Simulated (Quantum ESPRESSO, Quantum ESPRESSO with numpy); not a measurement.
# Strain and the band edges of NaGeI3 (invented, perovskite type), part 2 of 2

What does a small strain do to the gap and valleys of NaGeI3 (invented, perovskite type)? The cell was relaxed beforehand at this level; its volume lies 2.1 % over that of the starting entry.

Quantum ESPRESSO 7.5; DFT PBE, scalar-relativistic, plane waves, GBRV ultrasoft pseudopotentials.

So far. Step 6 (Ground state of the strained cell: uniform, -1 %): The run ends at a pressure of 0.84 GPa. Step 8 (Ground state of the strained cell: along z, +1 %): The run ends at a pressure of 0.04 GPa.

## 10. Ground state of the strained cell: along z, -1 %

The opposite sign, so that central differences cancel the even orders.

The cell differs from the one that the last finished run ended in (c 5.960 → 5.842 Å).

scf.in reads:

```
&CONTROL
  calculation = 'scf'
  prefix      = 'x'
  outdir      = './tmp'
  pseudo_dir  = './pseudo'
  tprnfor     = .true.
  tstress     = .true.
/
&SYSTEM
  ibrav       = 0
  nat         = 5
  ntyp        = 3
  ecutwfc     = 45.0
  ecutrho     = 270.0
  occupations = 'fixed'
  nbnd        = 24
/
&ELECTRONS
  conv_thr         = 1.0d-10
  mixing_beta      = 0.7
  electron_maxstep = 100
/
ATOMIC_SPECIES
 Na     22.9898  Na.upf
 Ge     72.6300  Ge.upf
 I     126.9045  I.upf
CELL_PARAMETERS angstrom
     5.901101330    0.000000000    0.000000000
     0.000000000    5.901101330    0.000000000
     0.000000000    0.000000000    5.842090317
ATOMIC_POSITIONS crystal
 Na     0.000000000   0.000000000   0.000000000
 Ge     0.500000000   0.500000000   0.500000000
 I      0.500000000   0.500000000   0.000000000
 I      0.500000000   0.000000000   0.500000000
 I      0.000000000   0.500000000   0.500000000
K_POINTS automatic
 4 4 4 0 0 0
```

On the command line:

```console
OMP_NUM_THREADS=1 mpirun -n 4 pw.x -nk 4 -in scf.in > scf.out
```

The program printed:

```text
[banner, memory and clock lines left out]
Program PWSCF v.7.5

     Message from routine setup:
     using ibrav=0 with symmetry is DISCOURAGED, use correct ibrav instead

     G-vector sticks info

     bravais-lattice index     =            0
     lattice parameter (alat)  =      11.1515  a.u.
     unit-cell volume          =    1372.8750 (a.u.)^3
     number of atoms/cell      =            5
     number of atomic types    =            3
     number of electrons       =        44.00
[...]
atom    5 type  3   force =     0.00000000    0.00000000    0.00000000

     Total force =     0.000000     Total SCF correction =     0.000000

     Computing stress (Cartesian axis) and pressure

          total   stress  (Ry/bohr**3)                   (kbar)     P=        4.23
   0.00001959   0.00000000   0.00000000            2.88        0.00        0.00
   0.00000000   0.00001959   0.00000000            0.00        2.88        0.00
   0.00000000   0.00000000   0.00004699            0.00        0.00        6.91

     XML data file, charge density, pseudopotentials, collected wavefunctions
[key lines of the parts left out:]
!    total energy              =    -506.14384716 Ry
convergence has been achieved in  10 iterations
```

The job ended after 22 s (4 MPI ranks of Arm Neoverse V2, shared host; peak memory 0.2 GiB; 88 s of CPU time).

The run ends at a pressure of 0.42 GPa.

## 11. Strained cell: along z, -1 %

bands.in reads:

```
&CONTROL
  verbosity = 'high'
  calculation = 'bands'
  prefix      = 'x'
  outdir      = './tmp'
  pseudo_dir  = './pseudo'
/
&SYSTEM
  nbnd = 31
  ibrav       = 0
  nat         = 5
  ntyp        = 3
  ecutwfc     = 45.0
  ecutrho     = 270.0
  occupations = 'fixed'
/
&ELECTRONS
  diago_full_acc = .true.
  diago_thr_init = 1.0d-9
  conv_thr         = 1.0d-10
  mixing_beta      = 0.7
  electron_maxstep = 100
/
ATOMIC_SPECIES
 Na     22.9898  Na.upf
 Ge     72.6300  Ge.upf
 I     126.9045  I.upf
CELL_PARAMETERS angstrom
     5.901101330    0.000000000    0.000000000
     0.000000000    5.901101330    0.000000000
     0.000000000    0.000000000    5.842090317
ATOMIC_POSITIONS crystal
 Na     0.000000000   0.000000000   0.000000000
 Ge     0.500000000   0.500000000   0.500000000
 I      0.500000000   0.500000000   0.000000000
 I      0.500000000   0.000000000   0.500000000
 I      0.000000000   0.500000000   0.500000000
K_POINTS crystal
 2
   0.500000000  0.500000000  0.500000000 1
   0.500000000  0.500000000  0.500000000 1
```

On the command line:

```console
OMP_NUM_THREADS=1 mpirun -n 4 pw.x -nk 4 -in bands.in > bands.out
```

The program printed:

```text
[banner, memory and clock lines left out]
Program PWSCF v.7.5

     Atomic positions and unit cell read from directory:
     ./tmp/x.save/

     Message from routine setup:
     using ibrav=0 with symmetry is DISCOURAGED, use correct ibrav instead

     Message from routine divide_et_impera:
     suboptimal parallelization: some nodes have no k-points

     G-vector sticks info

     bravais-lattice index     =            0
     lattice parameter (alat)  =      11.1515  a.u.
     unit-cell volume          =    1372.8750 (a.u.)^3
     number of atoms/cell      =            5
[...]
-50.3817 -22.2799 -22.2799 -22.2797 -21.9858 -21.9855 -21.9772 -21.9762
   -21.9762  -9.1997  -9.1679  -9.1679  -6.0554  -0.0325  -0.0325  -0.0081
     1.2829   1.2891   2.2027   2.2320   2.2320   3.2995   3.6691   3.6691
     3.7411   4.9299   9.3145   9.3950   9.3950   9.5117   9.5201

          k = 0.5000 0.5000 0.5051 (  7000 PWs)   bands (ev):

   -50.3817 -22.2799 -22.2799 -22.2797 -21.9858 -21.9855 -21.9772 -21.9762
   -21.9762  -9.1997  -9.1679  -9.1679  -6.0554  -0.0325  -0.0325  -0.0081
     1.2829   1.2891   2.2027   2.2320   2.2320   3.2995   3.6691   3.6691
     3.7411   4.9299   9.3145   9.3950   9.3950   9.5117   9.5201

     XML data file, pseudopotentials, collected wavefunctions
```

Run time: 3.5 s. Hardware: 4 MPI ranks; peak memory 0.14 GiB.

From the highest filled level of the list; bands 1 to 22 are filled. Levels at the listed points:

```tsv
k1	k2	k3	band 20 (eV)	band 21 (eV)	band 22 (eV)	band 23 (eV)	band 24 (eV)	band 25 (eV)
0.5	0.5	0.5	-1.067	-1.067	0	0.3696	0.3696	0.4416
0.5	0.5	0.5	-1.067	-1.067	0	0.3696	0.3696	0.4416
```

## 12. Ground state of the strained cell: shear along [111], +1 %

A shear along [111] gives the trigonal potential and C44.

The cell differs from the one that the last finished run ended in (c 5.842 → 5.902 Å, α 90.0 → 88.8°, β 90.0 → 88.8°, γ 90.0 → 88.8°).

Changes to scf.in since step 10:

```diff
@@ -27,5 +27,5 @@
 CELL_PARAMETERS angstrom
-     5.901101330    0.000000000    0.000000000
-     0.000000000    5.901101330    0.000000000
-     0.000000000    0.000000000    5.842090317
+     5.901101330    0.059011013    0.059011013
+     0.059011013    5.901101330    0.059011013
+     0.059011013    0.059011013    5.901101330
 ATOMIC_POSITIONS crystal
```

On the command line:

```console
OMP_NUM_THREADS=1 mpirun -n 4 pw.x -nk 4 -in scf.in > scf.out
```

The program printed:

```text
[banner, memory and clock lines left out]
Program PWSCF v.7.5

     Message from routine setup:
     using ibrav=0 with symmetry is DISCOURAGED, use correct ibrav instead

     G-vector sticks info

     bravais-lattice index     =            0
     lattice parameter (alat)  =      11.1526  a.u.
     unit-cell volume          =    1386.3292 (a.u.)^3
     number of atoms/cell      =            5
     number of atomic types    =            3
     number of electrons       =        44.00
[...]
atom    5 type  3   force =     0.00000000   -0.00000000   -0.00000000

     Total force =     0.000000     Total SCF correction =     0.000000

     Computing stress (Cartesian axis) and pressure

          total   stress  (Ry/bohr**3)                   (kbar)     P=        2.27
   0.00001546  -0.00000752  -0.00000752            2.27       -1.11       -1.11
  -0.00000752   0.00001546  -0.00000752           -1.11        2.27       -1.11
  -0.00000752  -0.00000752   0.00001546           -1.11       -1.11        2.27

     XML data file, charge density, pseudopotentials, collected wavefunctions
[key lines of the parts left out:]
!    total energy              =    -506.14396931 Ry
convergence has been achieved in  10 iterations
```

Elapsed: 20 s, on 4 MPI ranks; peak memory 0.2 GiB; 78 s of CPU time.

The run ends at a pressure of 0.23 GPa.

## 13. Strained cell: shear along [111], +1 %

Changes to bands.in since step 11:

```diff
@@ -28,5 +28,5 @@
 CELL_PARAMETERS angstrom
-     5.901101330    0.000000000    0.000000000
-     0.000000000    5.901101330    0.000000000
-     0.000000000    0.000000000    5.842090317
+     5.901101330    0.059011013    0.059011013
+     0.059011013    5.901101330    0.059011013
+     0.059011013    0.059011013    5.901101330
 ATOMIC_POSITIONS crystal
```

On the command line:

```console
OMP_NUM_THREADS=1 mpirun -n 4 pw.x -nk 4 -in bands.in > bands.out
```

The program printed:

```text
[banner, memory and clock lines left out]
Program PWSCF v.7.5

     Atomic positions and unit cell read from directory:
     ./tmp/x.save/

     Message from routine setup:
     using ibrav=0 with symmetry is DISCOURAGED, use correct ibrav instead

     Message from routine divide_et_impera:
     suboptimal parallelization: some nodes have no k-points

     G-vector sticks info

     bravais-lattice index     =            0
     lattice parameter (alat)  =      11.1526  a.u.
     unit-cell volume          =    1386.3292 (a.u.)^3
     number of atoms/cell      =            5
[...]
-50.4736 -22.3728 -22.3710 -22.3710 -22.0865 -22.0865 -22.0782 -22.0782
   -22.0771  -9.2727  -9.2165  -9.2165  -6.0963  -0.0893  -0.0588  -0.0588
     1.2104   1.2104   2.1331   2.1514   2.1514   3.1651   3.5901   3.5901
     3.6284   4.8623   9.2263   9.3118   9.3129   9.3129   9.4617

          k = 0.4902 0.4902 0.4902 (  7058 PWs)   bands (ev):

   -50.4736 -22.3728 -22.3710 -22.3710 -22.0865 -22.0865 -22.0782 -22.0782
   -22.0771  -9.2727  -9.2165  -9.2165  -6.0963  -0.0893  -0.0588  -0.0588
     1.2104   1.2104   2.1331   2.1514   2.1514   3.1651   3.5901   3.5901
     3.6284   4.8623   9.2263   9.3118   9.3129   9.3129   9.4617

     XML data file, pseudopotentials, collected wavefunctions
```

Elapsed: 3.8 s, on 4 MPI ranks; peak memory 0.14 GiB; 15 s of CPU time.

From the highest filled level of the list; bands 1 to 22 are filled. Levels at the listed points:

```tsv
k1	k2	k3	band 20 (eV)	band 21 (eV)	band 22 (eV)	band 23 (eV)	band 24 (eV)	band 25 (eV)
0.5	0.5	0.5	-1.014	-1.014	0	0.425	0.425	0.4633
0.5	0.5	0.5	-1.014	-1.014	0	0.425	0.425	0.4633
```

## 14. Ground state of the strained cell: shear along [111], -1 %

The same strain reversed: the difference of the two runs gives the linear term.

The cell differs from the one that the last finished run ended in (α 88.8 → 91.1°, β 88.8 → 91.1°, γ 88.8 → 91.1°).

Changes to scf.in since step 12:

```diff
@@ -27,5 +27,5 @@
 CELL_PARAMETERS angstrom
-     5.901101330    0.059011013    0.059011013
-     0.059011013    5.901101330    0.059011013
-     0.059011013    0.059011013    5.901101330
+     5.901101330   -0.059011013   -0.059011013
+    -0.059011013    5.901101330   -0.059011013
+    -0.059011013   -0.059011013    5.901101330
 ATOMIC_POSITIONS crystal
```

On the command line:

```console
OMP_NUM_THREADS=1 mpirun -n 4 pw.x -nk 4 -in scf.in > scf.out
```

The program printed:

```text
[banner, memory and clock lines left out]
Program PWSCF v.7.5

     Message from routine setup:
     using ibrav=0 with symmetry is DISCOURAGED, use correct ibrav instead

     G-vector sticks info

     bravais-lattice index     =            0
     lattice parameter (alat)  =      11.1526  a.u.
     unit-cell volume          =    1386.3237 (a.u.)^3
     number of atoms/cell      =            5
     number of atomic types    =            3
     number of electrons       =        44.00
[...]
atom    5 type  3   force =    -0.00000000   -0.00000000   -0.00000000

     Total force =     0.000000     Total SCF correction =     0.000000

     Computing stress (Cartesian axis) and pressure

          total   stress  (Ry/bohr**3)                   (kbar)     P=        2.27
   0.00001541   0.00000735   0.00000735            2.27        1.08        1.08
   0.00000735   0.00001541   0.00000735            1.08        2.27        1.08
   0.00000735   0.00000735   0.00001541            1.08        1.08        2.27

     XML data file, charge density, pseudopotentials, collected wavefunctions
[key lines of the parts left out:]
!    total energy              =    -506.14396714 Ry
convergence has been achieved in  10 iterations
```

Elapsed: 20 s, on 4 MPI ranks; peak memory 0.2 GiB; 78 s of CPU time.

The run ends at a pressure of 0.23 GPa.

## 15. Strained cell: shear along [111], -1 %

Changes to bands.in since step 13:

```diff
@@ -28,5 +28,5 @@
 CELL_PARAMETERS angstrom
-     5.901101330    0.059011013    0.059011013
-     0.059011013    5.901101330    0.059011013
-     0.059011013    0.059011013    5.901101330
+     5.901101330   -0.059011013   -0.059011013
+    -0.059011013    5.901101330   -0.059011013
+    -0.059011013   -0.059011013    5.901101330
 ATOMIC_POSITIONS crystal
```

On the command line:

```console
OMP_NUM_THREADS=1 mpirun -n 4 pw.x -nk 4 -in bands.in > bands.out
```

The program printed:

```text
[banner, memory and clock lines left out]
Program PWSCF v.7.5

     Atomic positions and unit cell read from directory:
     ./tmp/x.save/

     Message from routine setup:
     using ibrav=0 with symmetry is DISCOURAGED, use correct ibrav instead

     Message from routine divide_et_impera:
     suboptimal parallelization: some nodes have no k-points

     G-vector sticks info

     bravais-lattice index     =            0
     lattice parameter (alat)  =      11.1526  a.u.
     unit-cell volume          =    1386.3237 (a.u.)^3
     number of atoms/cell      =            5
[...]
-50.4737 -22.3722 -22.3722 -22.3706 -22.0864 -22.0864 -22.0787 -22.0775
   -22.0775  -9.2538  -9.2538  -9.1981  -6.0963  -0.0800  -0.0800  -0.0465
     1.2102   1.2102   2.1415   2.1415   2.1530   3.1652   3.5756   3.6164
     3.6164   4.8622   9.2564   9.2564   9.3394   9.3618   9.3618

          k = 0.5103 0.5103 0.5103 (  7058 PWs)   bands (ev):

   -50.4737 -22.3722 -22.3722 -22.3706 -22.0864 -22.0864 -22.0787 -22.0775
   -22.0775  -9.2538  -9.2538  -9.1981  -6.0963  -0.0800  -0.0800  -0.0465
     1.2102   1.2102   2.1415   2.1415   2.1530   3.1652   3.5756   3.6164
     3.6164   4.8622   9.2564   9.2564   9.3394   9.3618   9.3618

     XML data file, pseudopotentials, collected wavefunctions
```

Wall time 3.9 s (4 MPI ranks); peak memory 0.14 GiB; 15 s of CPU time.

From the highest filled level of the list; bands 1 to 22 are filled. Levels at the listed points:

```tsv
k1	k2	k3	band 20 (eV)	band 21 (eV)	band 22 (eV)	band 23 (eV)	band 24 (eV)	band 25 (eV)
0.5	0.5	0.5	-1.024	-1.012	0	0.4104	0.4513	0.4513
0.5	0.5	0.5	-1.024	-1.012	0	0.4104	0.4513	0.4513
```

## 16. Deformation potentials

Levels of different cells share no zero. Differences between bands need none; single edges are taken against the potential at the nuclei and a deep semicore band.

This step: DFT PBE, scalar-relativistic, plane waves, GBRV ultrasoft pseudopotentials (Quantum ESPRESSO with numpy post-processing).

This step gave:

```
bulk modulus                            : 19.4 GPa
conduction volume potential             : 0.647 eV, from the deepest semicore band
valence volume potential                : -3.275 eV, from the deepest semicore band
C11                                     : 44.6 GPa
C12                                     : 6.7 GPa
C44                                     : 5.5 GPa
effective acoustic potentials           : 0.65 eV, electrons, as the scattering model takes them: the volume part, with a shear part where a uniaxial potential or b and d were obtained; below cubic symmetry the r.m.s. over the strain directions that were run, each counted once
volume deformation potential of the gap : 3.922 eV, dE_gap/dlnV
pressure coefficient of the gap         : -202.5 meV/GPa
```

Central differences at +-0.01; hydro per unit volume strain; trig: xy = yz = xz; mean over a degenerate set; potential at the nuclei: smooth potential under a Gaussian of 0.2 Å, mean over atoms; neither reference gives absolute potentials. Deformation, by row:

```tsv
strain	band	point	kx (Å⁻¹)	ky (Å⁻¹)	kz (Å⁻¹)	dE/d(strain), from the electrostatic potential at the nuclei (eV)	the same from the deepest semicore band (eV)	lowest branch less the mean (eV)	highest branch less the mean (eV)
hydro	conduction	R	-0.532	-0.532	-0.532	-0.732	0.647	0	0
hydro	valence	R	-0.532	-0.532	-0.532	-4.654	-3.275	-	-
zz	conduction	R	-0.532	-0.532	-0.532	-0.734	0.644	-4.619	2.31
zz	valence	R	-0.532	-0.532	-0.532	-4.663	-3.285	-	-
trig	conduction	R	-0.532	-0.532	-0.532	0.003	-0.001	-1.32	2.641
trig	valence	R	-0.532	-0.532	-0.532	-0.003	-0.006	-	-
```

One per cent more volume, by uniform scaling, moves the gap of 0.45 eV by +39 meV.

## 17. What came out

```json
{
 "bulk modulus": "19.4 GPa",
 "conduction volume potential": "0.647 eV, from the deepest semicore band",
 "valence volume potential": "-3.275 eV, from the deepest semicore band",
 "C11": "44.6 GPa",
 "C12": "6.7 GPa",
 "C44": "5.5 GPa",
 "effective acoustic potentials": "0.65 eV, electrons, as the scattering model takes them: the volume part, with a shear part where a uniaxial potential or b and d were obtained; below cubic symmetry the r.m.s. over the strain directions that were run, each counted once",
 "volume deformation potential of the gap": "3.922 eV, dE_gap/dlnV",
 "pressure coefficient of the gap": "-202.5 meV/GPa"
}
```

**Reading.** The gap changes by 3.92 eV per unit of uniform volume strain, and by -202 meV per GPa of hydrostatic pressure. Uniform shrinking of the cell narrows the gap. Differences between bands need no reference. Shifts of a single edge depend on the reference, and neither one used here is absolute. Spin–orbit coupling is left out, which can shift and split bands of the heavier elements. The structure was built on a prototype and is not known to exist; its stability against other structures was not tested. A zone-centre mode is imaginary: this structure is unstable and would distort.

[Launcher and loader lines and one remark on files are left out of these logs.]

[Logs are printed without paths, hosts, clocks, repeated set-up lines and the standing remarks that a program may print on its own settings, such as how far it seeks lower states.]

[Hosts, paths, dates, database ids (printed as entryN), source tags and the programs' standing remarks are cut or masked in the printed files.]
